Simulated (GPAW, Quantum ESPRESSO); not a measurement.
# Cl K-edge XANES of LiCl (Fm-3m), part 3 of 5

Do two independent programs agree on the Cl K edge of LiCl (Fm-3m)? The same cell and functional are run with XSpectra and with GPAW.

Quantum ESPRESSO 7.5 and GPAW 26.7.0; core-hole supercells, plane-wave PAW PBE.

So far. Step 8 (Spectrum with FCH, Cl atom 1 (Quantum ESPRESSO)): The hole costs E(hole) − E(ground) = 2831.09 eV, and the lowest empty level of the hole cell lies at 7.51 eV, which puts the zero at 2838.60 eV. One term is added: -17.92 eV, since the hole is spin-paired here and a spin-polarised one costs that much less in the free atom (computed apart). The photon energy is then 2820.68 eV. The functional and the charged cell's background leave an error of a few eV in such absolute values.

The database entry behind the starting cell differs from later determinations by our own check (0.1 to 0.3 % short, probably kX units), so it need not match the best structure at ambient conditions.

## (9) Another broadening

Level of this step: X-ray absorption near-edge structure, plane-wave PAW PBE, one-electron final states by a Lanczos continued fraction (Quantum ESPRESSO).

The final state's lifetime shortens with energy, so measured features broaden above the edge; the saved Lanczos coefficients are redrawn with a width that grows.

File xspectra_plot.in:

```
&input_xspectra
   calculation='xanes_dipole', edge='K'
   prefix='x', outdir='tmp', xiabs=1, xe0=4.7982
   xonly_plot=.true., x_save_file='xanes.sav'
   xniter=3000, xcheck_conv=20, xerror=0.005
   xcoordcrys=.false., xepsilon(1)=1, xepsilon(2)=0, xepsilon(3)=0
/
&plot
   xnepoint=413, xemin=-10, xemax=45, terminator=.true., cut_occ_states=.true.
   gamma_mode='variable', gamma_energy(1)=4, gamma_energy(2)=25, gamma_value(1)=0.32, gamma_value(2)=2.5
/
&pseudos
   filecore='../Cl.wfc'
/
&cut_occ
   cut_desmooth=0.1, cut_stepl=0.05, cut_stepu=0.05, cut_ierror=1e-5
/
4 5 5 0 0 0
```

Run with:

```
OMP_NUM_THREADS=1 xspectra.x -in xspectra_plot.in > xspectra_plot.out
```

Numbers of over 12 decimals in the logs are rounded to 6 here.

The program printed:

```text
     [... banner and references ...]
Reading input_file
     -------------------------------------------------------------------------

     calculation: xanes_dipole

     xonly_plot: TRUE
        => only the spectrum plot

     main plot parameters:
        cut_occ_states: TRUE
        gamma_mode:  variable
        -> first, constant up to point ( 4.00, 0.32) [eV]
        -> then, linear up to point (25.00, 2.50) [eV]
        -> finally, constant up to xemax
        xemin [eV]: -10.00
        xemax [eV]:  45.00
        xnepoint:  413
[...]
xemin [eV]: -10.00
        xemax [eV]:  45.00
        xnepoint:  413
        energy-dependent broadening parameter:
         -> first, constant up to point ( 4.00, 0.32) [eV]
         -> then, linear up to point (25.00, 2.50) [eV]
         -> finally, constant up to xemax
        Core level energy [eV]:  -2822.
         (from electron binding energy of neutral atoms in X-ray data booklet)

     Cross-section successfully written in xanes.dat

     -------------------------------------------------------------------------
                                END JOB XSpectra
     -------------------------------------------------------------------------
[key lines of the parts left out:]
Fermi level [eV]:   2.0866
```

It took 3.1 s on 1 MPI rank of Intel Xeon 6975P-C (Granite Rapids), shared host; peak memory 0.05 GiB.

With a Lorentzian half width 0.32 eV up to 4 eV, rising linearly to 2.5 eV at 25 eV (counted from xe0, 2.7 eV below the zero used here), the maxima are 3.8 eV (2.59) and 16.1 eV (1.01).

## (10) Supercell with XCH, Cl atom 1 (Quantum ESPRESSO)

The holes are 6.3 Å apart. The excited electron is kept in the cell, where it fills the lowest empty states and screens the hole.

Changed against the first core-hole run: core hole to XCH.

File scf.in:

```
&control
   calculation='scf', prefix='x', pseudo_dir='../pp', outdir='tmp', tprnfor=.true.
/
&system
   ibrav=0, nat=12, ntyp=3, nbnd=38
   ecutwfc=51, ecutrho=360
   occupations='smearing', smearing='gaussian', degauss=0.003
/
&electrons
   conv_thr=1.2e-07, electron_maxstep=120
   mixing_beta=0.5
/
ATOMIC_SPECIES
Cl0 1.0 Cl.pbe-nl-kjpaw-1sch.UPF
Cl 1.0 Cl.pbe-nl-kjpaw.UPF
Li 1.0 Li.pbe-sl-kjpaw.UPF
CELL_PARAMETERS angstrom
  2.56477000 5.12954000 2.56477000
  5.12954000 -2.56477000 -2.56477000
  -2.56477000 5.12954000 -2.56477000
ATOMIC_POSITIONS crystal
Cl0  0.75000000 0.00000000 0.75000000
Cl   0.25000000 0.33333333 0.91666667
Cl   0.75000000 0.66666667 0.08333333
Cl   0.75000000 0.33333333 0.41666667
Cl   0.25000000 0.66666667 0.58333333
Cl   0.25000000 0.00000000 0.25000000
Li   0.00000000 0.00000000 0.00000000
Li   0.50000000 0.33333333 0.16666667
Li   0.00000000 0.66666667 0.33333333
Li   0.00000000 0.33333333 0.66666667
Li   0.50000000 0.66666667 0.83333333
Li   0.50000000 0.00000000 0.50000000
K_POINTS automatic
3 4 4 0 0 0
```

Run with:

```
OMP_NUM_THREADS=1 mpirun --oversubscribe --bind-to none -np 4 pw.x -nk 4 -in scf.in > scf.out
```

The program printed:

```text
     [... banner and references ...]
[banner, memory and clock lines left out]
using ibrav=0 with symmetry is DISCOURAGED, use correct ibrav instead

     G-vector sticks info

     bravais-lattice index     =            0
     lattice parameter (alat)  =      11.8720  a.u.
     unit-cell volume          =    1366.2278 (a.u.)^3
     number of atoms/cell      =           12
     number of atomic types    =            3
     number of electrons       =        61.00
     number of Kohn-Sham states=           38
     kinetic-energy cutoff     =      51.0000  Ry
     charge density cutoff     =     360.0000  Ry
     scf convergence threshold =      1.2E-07
     mixing beta               =       0.5000
     number of iterations used =            8  plain     mixing
     Exchange-correlation= SLA  PW   PBX  PBC
                           (   1   4   3   4   0   0   0)

     celldm(1)=  11.871973  celldm(2)=   0.000000  celldm(3)=   0.000000
     celldm(4)=   0.000000  celldm(5)=   0.000000  celldm(6)=   0.000000

     crystal axes: (cart. coord. in units of alat)
               a(1) = (   0.408248   0.816497   0.408248 )
               a(2) = (   0.816497  -0.408248  -0.408248 )
               a(3) = (  -0.408248   0.816497  -0.408248 )

     reciprocal axes: (cart. coord. in units 2 pi/alat)
               b(1) = (  0.612372  0.612372  0.612372 )
               b(2) = (  0.816497 -0.000000 -0.816497 )
               b(3) = ( -0.204124  0.612372 -1.020621 )

     PseudoPot. #1 for Cl:     Pseudo is Projector augmented-wave + core cor, Zval =  8.0

     PseudoPot. #2 for Cl:     Pseudo is Projector augmented-wave + core cor, Zval =  7.0

[...]
estimated scf accuracy    <       0.00000039 Ry

     iteration #  8     ecut=    51.00 Ry     beta= 0.50
     Davidson diagonalization with overlap
     ethr =  6.36E-10,  avg # of iterations =  5.0

     End of self-consistent calculation

          k = 0.0000 0.0000 0.0000 (  8463 PWs)   bands (ev):

   -41.7364 -41.7354 -41.6721 -41.6703 -41.6699 -41.6699 -16.6899 -11.4129
   -10.9316 -10.8011 -10.7938 -10.7588  -4.0809  -4.0584  -4.0378  -0.7272
    -0.5327  -0.3445  -0.2148   0.0199   0.0790   0.1247   0.4901   1.0486
     1.1185   1.2160   1.3670   1.7117   1.7699   1.7808   7.3927   8.3801
     9.4399   9.8554  10.2544  10.3412  10.6303  10.7715

     [... bands of 16 further k-points ...]

     the Fermi energy is     8.3420 ev

!    total energy              =    -568.60646695 Ry
     total all-electron energy =     -5421.190777 Ry
     estimated scf accuracy    <       0.00000008 Ry
     smearing contrib. (-TS)   =      -0.00026762 Ry
     internal energy E=F+TS    =    -568.60619933 Ry

     The total energy is F=E-TS. E is the sum of the following terms:
     one-electron contribution =     -69.41387897 Ry
     hartree contribution      =      51.56979188 Ry
     xc contribution           =     -64.50079322 Ry
     ewald contribution        =    -200.48439314 Ry
     one-center paw contrib.   =    -285.77692588 Ry

     convergence has been achieved in   8 iterations

     Forces acting on atoms (cartesian axes, Ry/au):

     atom    1 type  1   force =    -0.00000000    0.00000000    0.00000000
     atom    2 type  2   force =    -0.00102238    0.00000000    0.00102238
     atom    3 type  2   force =    -0.00059053    0.00000000    0.00059053
[...]
atom   11 type  3   force =    -0.02540534    0.00018362   -0.00067229
     atom   12 type  3   force =     0.00010413   -0.02633089    0.00010413

     Total force =     0.063055     Total SCF correction =     0.000228

     XML data file, charge density, pseudopotentials, collected wavefunctions
```

It took 21 s on 4 MPI ranks; peak memory 0.21 GiB; 81 s of CPU time.

Energy with the hole: -73759.058 eV, cores included.

## (11) Excitation energy, Cl atom 1 (Quantum ESPRESSO)

With the excited electron kept in the cell the system stays neutral, and the energy difference is an excitation energy by itself. In a small cell that electron takes up a good share of the lowest empty band, or all of one, which shifts the value from the true onset.

The total-energy difference is 2839.28 eV. With the free-atom term of -17.92 eV for this edge, the photon energy is 2821.36 eV.

## (12) Ground state of the crystal (GPAW)

The second program starts from its own ground state, on the same cell and functional.

File scf.py:

```python
import numpy as np
from ase import Atoms
from ase.parallel import parprint, paropen
from gpaw import GPAW, PW, FermiDirac, Mixer, MixerDif, setup_paths
from gpaw.test import gen
setup_paths.insert(0, '.')
gen('Cl', name='nch1s', xcname='PBE', corehole=(1, 0, 0), write_xml=True)
from gpaw.mpi import world
world.barrier()

atoms = Atoms('ClLi',
    cell=[[0, 2.56477, 2.56477],
     [2.56477, 0, 2.56477],
     [2.56477, 2.56477, 0]],
    scaled_positions=[[0.5, 0.5, 0.5],
     [0, 0, 0]],
    pbc=True)
atoms.calc = calc = GPAW(legacy_gpaw=True, mode=PW(500, force_complex_dtype=True), xc='PBE', setups={0: 'nch1s'},
    kpts={'size': (8, 8, 8), 'gamma': True}, occupations=FermiDirac(0.05),
    charge=0, mixer=Mixer(0.1, 5, 50), maxiter=150,
    convergence={'density': 0.0001, 'eigenstates': 1e-6}, txt='scf.txt')
energy = atoms.get_potential_energy() + calc.get_reference_energy()
ef = calc.get_fermi_level()
out = dict(energy=energy, fermi=ef, forces=atoms.get_forces().tolist())
parprint(f'all-electron energy {energy:.4f} eV, Fermi level {ef:.4f} eV')
ev = np.array([[calc.get_eigenvalues(k, s) for k in range(len(calc.get_ibz_k_points()))] for s in range(calc.get_number_of_spins())])
out['homo'], out['lumo'], out['counts'] = ev[ev < ef].max(), ev[ev > ef].min(), sorted(set((ev < ef).sum((0, 2)).tolist()))
out['filled'] = (ev[:, 0] < ef).sum(1).tolist()
import json
with paropen('out.json', 'w') as f:
    json.dump(out, f)
```

Run with:

```
OMP_NUM_THREADS=1 mpirun -n 4 gpaw python scf.py
```

The program printed:

```text
Input parameters:
  convergence: {density: 0.0001,
                eigenstates: 1e-06}
  kpts: {gamma: True,
         size: (8, 8, 8)}
  maxiter: 150
  mixer: {backend: pulay,
          beta: 0.1,
          method: separate,
          nmaxold: 5,
          weight: 50}
  mode: {ecut: 500.0,
         force_complex_dtype: True,
         name: pw}
  occupations: {fixmagmom: False,
                name: fermi-dirac,
[...]
--------------------------------
3s(2) :    -0.760286     1.142313
*s    :     0.239714
3p(5) :    -0.315843     1.009618
*p    :     0.684157
*d    :     0.000000
--------------------------------

Diagonalizing with gridspacing h=0.050

state   all-electron     PAW
-------------------------------
3s:      -0.760286    -0.760986
3p:      -0.315843    -0.316518
*d:                    0.045488
*f:                    0.075580
-------------------------------
all-electron energy -12765.0765 eV, Fermi level 3.5471 eV
[key lines of the parts left out:]
Converged after 9 iterations.
Dipole moment: (-0.000000, -0.000000, -0.000000) |e|*Ang
Free energy:     -7.338934
Fermi level: 3.54705
```

The mesh shows a gap of 6.32 eV, so the hole is first treated in a charged cell, without the excited electron.

## (13) Spectrum without a core hole, Cl atom 1 (GPAW)

This cheap baseline ignores the attraction of the hole: it shows the absorber's empty states as they are in the ground state. The data set with a hole of occupation 0 only carries the core orbital.

File xas.py:

```python
import numpy as np
from ase import Atoms
from ase.parallel import parprint, paropen
from gpaw import GPAW, PW, FermiDirac, Mixer, MixerDif, setup_paths
from gpaw.test import gen
setup_paths.insert(0, '.')
gen('Cl', name='nch1s', xcname='PBE', corehole=(1, 0, 0), write_xml=True)
from gpaw.mpi import world
world.barrier()

atoms = Atoms('ClLi',
    cell=[[0, 2.56477, 2.56477],
     [2.56477, 0, 2.56477],
     [2.56477, 2.56477, 0]],
    scaled_positions=[[0.5, 0.5, 0.5],
     [0, 0, 0]],
    pbc=True)
atoms.calc = calc = GPAW(legacy_gpaw=True, mode=PW(500, force_complex_dtype=True), xc='PBE', setups={0: 'nch1s'},
    kpts={'size': (8, 8, 8), 'gamma': True}, occupations=FermiDirac(0.02),
    charge=0, mixer=Mixer(0.1, 5, 50), maxiter=150,
    convergence={'density': 0.0001, 'eigenstates': 1e-6}, txt='scf.txt')
energy = atoms.get_potential_energy() + calc.get_reference_energy()
ef = calc.get_fermi_level()
out = dict(energy=energy, fermi=ef, forces=atoms.get_forces().tolist())
parprint(f'all-electron energy {energy:.4f} eV, Fermi level {ef:.4f} eV')
ev = np.array([[calc.get_eigenvalues(k, s) for k in range(len(calc.get_ibz_k_points()))] for s in range(calc.get_number_of_spins())])
out['homo'], out['lumo'], out['counts'] = ev[ev < ef].max(), ev[ev > ef].min(), sorted(set((ev < ef).sum((0, 2)).tolist()))
out['filled'] = (ev[:, 0] < ef).sum(1).tolist()

from ase.units import Ha
from gpaw.xas import dipole_matrix_elements
nb = int(calc.get_number_of_electrons() / 2) + 23
top = nb
nscf = calc.fixed_density(kpts={'size': (7, 7, 7), 'gamma': True},
    convergence={'eigenstates': 1.0}, txt='nscf.txt')
nscf.diagonalize_full_hamiltonian(nbands=nb)
cell = atoms.cell.array
ops = [cell.T @ U.T @ np.linalg.inv(cell.T) for U in nscf.wfs.kd.symmetry.op_scc]
filled = [4]  # bands filled in the ground state, by spin
E = np.arange(-25, 34, 0.1)
fwhm = np.interp(E, [4, 25], [0.9, 3.5])
Y, X, zero, highest = 0, 0, 1e9, 1e9
for spin in range(nscf.get_number_of_spins()):
    wfs = nscf.wfs
    mine = wfs.bd.get_slice()  # this rank's bands
    A = dipole_matrix_elements(wfs.setups[0])
    eps = np.zeros((wfs.kd.nibzkpts, nb))
    d = np.zeros((3, A.shape[1], wfs.kd.nibzkpts, nb), complex)
    for kpt in wfs.kpt_u:
        if kpt.s == spin and 0 in kpt.P_ani:
            eps[kpt.k, mine] = kpt.eps_n * Ha
            d[:, :, kpt.k, mine] = (kpt.weight * wfs.nspins / 2) ** 0.5 * np.inner(A, kpt.P_ani[0])
    world.sum(eps)
    world.sum(d)
    T = np.einsum('amkn,bmkn->abkn', d, d.conj()).real
    T = sum(np.einsum('ai,ijkn,bj->abkn', R, T, R) for R in ops) / len(ops)
    empty = np.ones_like(eps, bool) & (np.arange(nb) >= filled[spin])
    zero, highest = min(zero, eps[empty].min()), min(highest, eps[:, top - 1].min())
    lines = [(eps, T, empty)] if spin == 0 else lines + [(eps, T, empty)]
for eps, T, empty in lines:
    f = np.einsum('aakn->akn', T).reshape(3, -1)
    x = eps.ravel() - zero
    w = np.interp(x, E, fwhm) / 2.35482
    g = np.exp(-0.5 * ((E[:, None] - x) / w) ** 2) / (w * (2 * np.pi) ** 0.5)
    Y = Y + (f * empty.ravel()) @ g.T
    X = X + (f * ~empty.ravel()) @ g.T
out.update(E=E.round(2).tolist(), xas=Y.tolist(), xes=X.tolist(), zero=zero, valid=highest - zero, nk=len(eps), nb=nb)
for i in range(0, len(E), 10):
    parprint(f'{E[i]:7.2f}', *(f'{v:10.3e}' for v in Y[:, i]))
import json
with paropen('out.json', 'w') as f:
    json.dump(out, f)
```

Run with:

```
OMP_NUM_THREADS=1 mpirun -n 4 gpaw python xas.py
```

The program printed:

```text
Input parameters:
  convergence: {density: 0.0001,
                eigenstates: 1e-06}
  kpts: {gamma: True,
         size: (8, 8, 8)}
  maxiter: 150
  mixer: {backend: pulay,
          beta: 0.1,
          method: separate,
          nmaxold: 5,
          weight: 50}
  mode: {ecut: 500.0,
         force_complex_dtype: True,
         name: pw}
  occupations: {fixmagmom: False,
                name: fermi-dirac,
[...]
*p    :     0.684157
*d    :     0.000000
--------------------------------

Diagonalizing with gridspacing h=0.050

state   all-electron     PAW
-------------------------------
3s:      -0.760286    -0.760986
3p:      -0.315843    -0.316518
*d:                    0.045488
*f:                    0.075580
-------------------------------
all-electron energy -12765.0765 eV, Fermi level 3.5471 eV
[...]
32.00  2.351e-06  2.351e-06  2.351e-06
  33.00  2.190e-06  2.190e-06  2.190e-06
[key lines of the parts left out:]
Converged after 9 iterations.
Dipole moment: (-0.000000, -0.000000, -0.000000) |e|*Ang
Free energy:     -7.338934
Fermi level: 3.54705
```

The Cl K spectrum, Cl atom 1, no core hole (energy from the lowest empty level; intensity scaled to a mean of 1 over the first 20 eV):

| E (eV) | intensity |
| --- | --- |
| -2.0 | 0.00 |
| -1.5 | 0.00 |
| -1.0 | 0.00 |
| -0.5 | 0.00 |
| 0.0 | 0.01 |
| 0.5 | 0.11 |
| 1.0 | 0.37 |
| 1.5 | 0.59 |
| 2.0 | 0.74 |
| 2.5 | 0.96 |
| 3.0 | 1.05 |
| 3.5 | 1.55 |
| 4.0 | 2.57 |
| 4.5 | 3.29 |
| 5.0 | 3.16 |
| 5.5 | 2.45 |
| 6.0 | 1.90 |
| 6.5 | 1.22 |
| 7.0 | 0.83 |
| 7.5 | 0.92 |
| 8.0 | 1.02 |
| 8.5 | 0.86 |
| 9.0 | 0.58 |
| 9.5 | 0.42 |
| 10.0 | 0.39 |
| 10.5 | 0.40 |
| 11.0 | 0.43 |
| 11.5 | 0.50 |
| 12.0 | 0.58 |
| 12.5 | 0.66 |
| 13.0 | 0.73 |
| 13.5 | 0.80 |
| 14.0 | 0.87 |
| 14.5 | 0.91 |
| 15.0 | 0.94 |
| 15.5 | 0.96 |
| 16.0 | 0.97 |
| 16.5 | 0.96 |
| 17.0 | 0.93 |
| 17.5 | 0.88 |
| 18.0 | 0.83 |
| 18.5 | 0.77 |
| 19.0 | 0.73 |
| 19.5 | 0.71 |
| 20.0 | 0.71 |
| 20.5 | 0.75 |
| 21.0 | 0.81 |
| 21.5 | 0.88 |
| 22.0 | 0.94 |
| 22.5 | 0.99 |
| 23.0 | 0.99 |
| 23.5 | 0.97 |
| 24.0 | 0.92 |
| 24.5 | 0.86 |
| 25.0 | 0.81 |
| 25.5 | 0.78 |
| 26.0 | 0.78 |
| 26.5 | 0.80 |
| 27.0 | 0.83 |
| 27.5 | 0.88 |
| 28.0 | 0.92 |
| 28.5 | 0.97 |
| 29.0 | 1.02 |
| 29.5 | 1.07 |
| 30.0 | 1.10 |
| 30.5 | 1.12 |
| 31.0 | 1.12 |

Main maxima below 24 eV (height): 4.7 eV (3.34), 8.0 eV (1.02), 16.0 eV (0.97) and 22.9 eV (0.99). 

The same matrix elements for filled bands give the Cl K emission of Cl atom 1 (ground-state approximation; energy from the lowest empty level, largest value 1):

| E (eV) | emission |
| --- | --- |
| -24.00 | 0.00 |
| -23.25 | 0.00 |
| -22.50 | 0.00 |
| -21.75 | 0.00 |
| -21.00 | 0.00 |
| -20.25 | 0.00 |
| -19.50 | 0.00 |
| -18.75 | 0.00 |
| -18.00 | 0.00 |
| -17.25 | 0.00 |
| -16.50 | 0.00 |
| -15.75 | 0.00 |
| -15.00 | 0.00 |
| -14.25 | 0.00 |
| -13.50 | 0.00 |
| -12.75 | 0.00 |
| -12.00 | 0.00 |
| -11.25 | 0.00 |
| -10.50 | 0.00 |
| -9.75 | 0.03 |
| -9.00 | 0.35 |
| -8.25 | 0.49 |
| -7.50 | 0.74 |
| -6.75 | 0.93 |
| -6.00 | 0.18 |
| -5.25 | 0.00 |
| -4.50 | 0.00 |
| -3.75 | 0.00 |
| -3.00 | 0.00 |
| -2.25 | 0.00 |
| -1.50 | 0.00 |
| -0.75 | 0.00 |
| 0.00 | 0.00 |
| 0.75 | 0.00 |
| 1.50 | 0.00 |
| 2.25 | 0.00 |
| 3.00 | 0.00 |

Emission maxima: -7.0 eV (1.00).

## (14) Reference energy of the supercell (GPAW)

Total energies of two programs can't be mixed, so the cell and mesh of GPAW's hole run get a reference energy of their own.

scf.py, as its differences from that of step 12:

```diff
@@ -10,11 +10,21 @@
 
-atoms = Atoms('ClLi',
-    cell=[[0, 2.56477, 2.56477],
-     [2.56477, 0, 2.56477],
-     [2.56477, 2.56477, 0]],
-    scaled_positions=[[0.5, 0.5, 0.5],
-     [0, 0, 0]],
+atoms = Atoms('Cl6Li6',
+    cell=[[2.56477, 5.12954, 2.56477],
+     [5.12954, -2.56477, -2.56477],
+     [-2.56477, 5.12954, -2.56477]],
+    scaled_positions=[[0.75, 0, 0.75],
+     [0.25, 0.33333333, 0.91666667],
+     [0.75, 0.66666667, 0.08333333],
+     [0.75, 0.33333333, 0.41666667],
+     [0.25, 0.66666667, 0.58333333],
+     [0.25, 0, 0.25],
+     [0, 0, 0],
+     [0.5, 0.33333333, 0.16666667],
+     [0, 0.66666667, 0.33333333],
+     [0, 0.33333333, 0.66666667],
+     [0.5, 0.66666667, 0.83333333],
+     [0.5, 0, 0.5]],
     pbc=True)
 atoms.calc = calc = GPAW(legacy_gpaw=True, mode=PW(500, force_complex_dtype=True), xc='PBE', setups={0: 'nch1s'},
-    kpts={'size': (8, 8, 8), 'gamma': True}, occupations=FermiDirac(0.05),
+    kpts={'size': (3, 3, 3), 'gamma': True}, occupations=FermiDirac(0.02),
     charge=0, mixer=Mixer(0.1, 5, 50), maxiter=150,
```

Run with:

```
OMP_NUM_THREADS=1 mpirun -n 4 gpaw python scf.py
```

The program printed:

```text
Input parameters:
  convergence: {density: 0.0001,
                eigenstates: 1e-06}
  kpts: {gamma: True,
         size: (3, 3, 3)}
  maxiter: 150
  mixer: {backend: pulay,
          beta: 0.1,
          method: separate,
          nmaxold: 5,
          weight: 50}
  mode: {ecut: 500.0,
         force_complex_dtype: True,
         name: pw}
  occupations: {fixmagmom: False,
                name: fermi-dirac,
[...]
--------------------------------
3s(2) :    -0.760286     1.142313
*s    :     0.239714
3p(5) :    -0.315843     1.009618
*p    :     0.684157
*d    :     0.000000
--------------------------------

Diagonalizing with gridspacing h=0.050

state   all-electron     PAW
-------------------------------
3s:      -0.760286    -0.760986
3p:      -0.315843    -0.316518
*d:                    0.045488
*f:                    0.075580
-------------------------------
all-electron energy -76590.4592 eV, Fermi level 3.5470 eV
[key lines of the parts left out:]
Converged after 9 iterations.
Dipole moment: (-0.000000, 0.000000, -0.000000) |e|*Ang
Free energy:    -44.035600
Fermi level: 3.54705
```

Reference energy: -76590.459 eV with the cores included.

(Continued in part 4 of 5.)

[Banner, clock and machine lines of the logs are left out without a mark of their own.]

[Logs are printed without paths, hosts, clocks, repeated set-up lines and the standing remarks that a program may print on its own settings, such as how far it seeks lower states.]

[Hosts, paths, dates, database ids (printed as entryN), source tags and the programs' standing remarks are cut or masked in the printed files.]

[Lists of maxima count a maximum above −3 eV only where it reaches 4 % of the highest in the window and stands out from its surroundings by 2 % of it (1.5 % where it reaches 55 %); shoulders and weaker maxima are passed over, and of the rest the first, up to two pre-edge ones and the few strongest are named.]
